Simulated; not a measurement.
Computed results, one entry a study.

## Y (model cell, started as body-centred cubic): from the cell to its phonons

Symmetry: Im-3m, No. 229, cubic system. Conventional cell: a = 3.910 Å, b = 3.910 Å, c = 3.910 Å, α = 90.00°, β = 90.00°, γ = 90.00°. Nearest to Y lie 8 Y at 3.39 Å.

```xyz
1
Lattice="-1.9549 1.9549 1.9549 1.9549 -1.9549 1.9549 1.9549 1.9549 -1.9549" Properties=species:S:1:pos:R:3 pbc="T T T"
Y     0.0000    0.0000    0.0000
```

```
method                                                  : DFT LDA, scalar-relativistic, plane waves, PAW; PAW set soft_1
program                                                 : unnamed code
settings of one run                                     : cutoff 420 eV, 16×16×16 k-mesh, 4×4×4 q-mesh, Methfessel-Paxton occupations, smearing width 0.2 eV, PAW set soft 1
cost                                                    : 3 runs, 79 s in all on 8 threads of Intel Xeon at 2.70GHz, shared host (the runs of this entry)
notes                                                   : This is not the structure that Y takes at ambient pressure and room temperature (hexagonal, No. 194); it is a model or a phase of other conditions. The program’s warnings: vibrations at or below zero. With no gap, or one that is small against the smearing, the frequencies hang on the k mesh and the smearing, most of all near Kohn anomalies. The PAW files were made for PBE and serve the other functionals too. The starting cell was built on a prototype and not taken from a measurement, so the phase need not exist. These are harmonic frequencies at zero temperature: anharmonic shifts, linewidths and thermal expansion are left out.
space group after relaxation (within 0.01 Å)            : Im-3m
volume per atom                                         : 29.9 Å³
electronic character                                    : no gap on this mesh
lowest mode on the q mesh (acoustic modes at Γ apart)   : -79.5 cm⁻¹
highest frequency on the path or at a solved wavevector : 141 cm⁻¹
imaginary modes on the 4×4×4 q mesh                     : yes
```

Modes are clearly imaginary (beyond 10i cm⁻¹) at 3 of the 8 irreducible wavevectors, most at q = (0, 0, -0.5) (79.5i cm⁻¹), so this structure is not a minimum of the energy. With no gap, or one that is small against the smearing, the frequencies hang on the k mesh and the smearing, most of all near Kohn anomalies.

[Logs are printed without paths, hosts, clocks, repeated set-up lines and the standing remarks that a program may print on its own settings, such as how far it seeks lower states.]

[Hosts, paths, dates, database ids (printed as entryN), source tags and the programs' standing remarks are cut or masked in the printed files.]
